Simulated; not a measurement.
## Hf2NF2 MXene bilayer, AA: dipole of the cell against applied field, fitted and tested on a withheld row

System: Hf2NF2 MXene bilayer, AA, 4 F, 4 Hf and 2 N in the cell. Cell as run: a = 3.248, b = 3.248, c = 30.060 Å, angles 90.0, 90.0, 120.0°, 10 atoms. From the study “Hf2NF2 MXene bilayer (AA) in a perpendicular field”.

Method: plane-wave DFT, PBE-D3(BJ), built-in PAW; response to a field along the normal, atoms held. The program's warnings: xc potential rough in thin density. There is no gap over 0.03 eV, with or without the field. The first relaxation ran with spin and lost its moment, and the later runs have none; other magnetic states were not tried. Spin-orbit coupling is left out, which matters for the bands of elements this heavy.

Computed values, one withheld:

```tsv
applied field (V/Å)	dipole of the cell (e·Å)
-0.25	-0.1573
-0.03	-0.0188
0	0.0000
0.03	0.0188
0.15	?
0.25	0.1573
```

**Question.** What dipole of the cell should the row at applied field = 0.15 V/Å hold? Fit a suitable law to the other rows.

**Law.** In a weak field the induced dipole is proportional to the field, so the points should lie on a straight line whose intercept is the permanent dipole. In symbols, p = c0 + c1 F, with dipole of the cell in e·Å.

**Fit.** Least squares on 5 rows: the means are 0 for F and 0 for the value; the sums about the means are Sxx = 0.1268 and Sxy = 0.079778. So c1 = Sxy/Sxx = 0.629164 and c0 = 0 − c1 × 0 = 0.

```tsv
applied field (V/Å)	computed	fit	computed − fit
-0.25	-0.1573	-0.15729	-0.00001
-0.03	-0.0188	-0.01887	0.00007
0	0.0000	0.00000	0.00000
0.03	0.0188	0.01887	-0.00007
0.25	0.1573	0.15729	0.00001
```

The slope, 0.629 e Å²/V, is the response of the cell; times 14.40 eV Å it is a polarisability volume α of 9.06 Å³. Over the cell's area of 9.136 Å², 4πα/A = 12.5 Å, which in a slab model is d (1 − 1/ε).

**Prediction.** At applied field = 0.15 V/Å the law predicts 0.09437 e·Å. The computed value is 0.0943 e·Å, within one unit of its last digit of the prediction. The row lies between fitted rows, so this is an interpolation. The miss is of the size of the rounding of the printed values.

Measured cost of this study's runs, whether or not they are used above (PBE-D3(BJ), Hf2NF2, 10 atoms, k-mesh 18×18×1, cutoff 420 eV), all on 4 threads of Intel Xeon Platinum 8488C (Sapphire Rapids), shared host:

| run | runs | wall time |
| --- | --- | --- |
| SCF, bands and DOS | 2 | 59 to 73 s each |
| SCF and bands | 4 | 41 to 46 s each |

[Logs are printed without paths, hosts, clocks, repeated set-up lines and the standing remarks that a program may print on its own settings, such as how far it seeks lower states.]

[Hosts, paths, dates, database ids (printed as entryN), source tags and the programs' standing remarks are cut or masked in the printed files.]

[Maps of the electrostatic potential energy from the program leave out the sawtooth potential of an applied field or a dipole correction, so their vacuum need not be flat; planar profiles and work functions include it.]
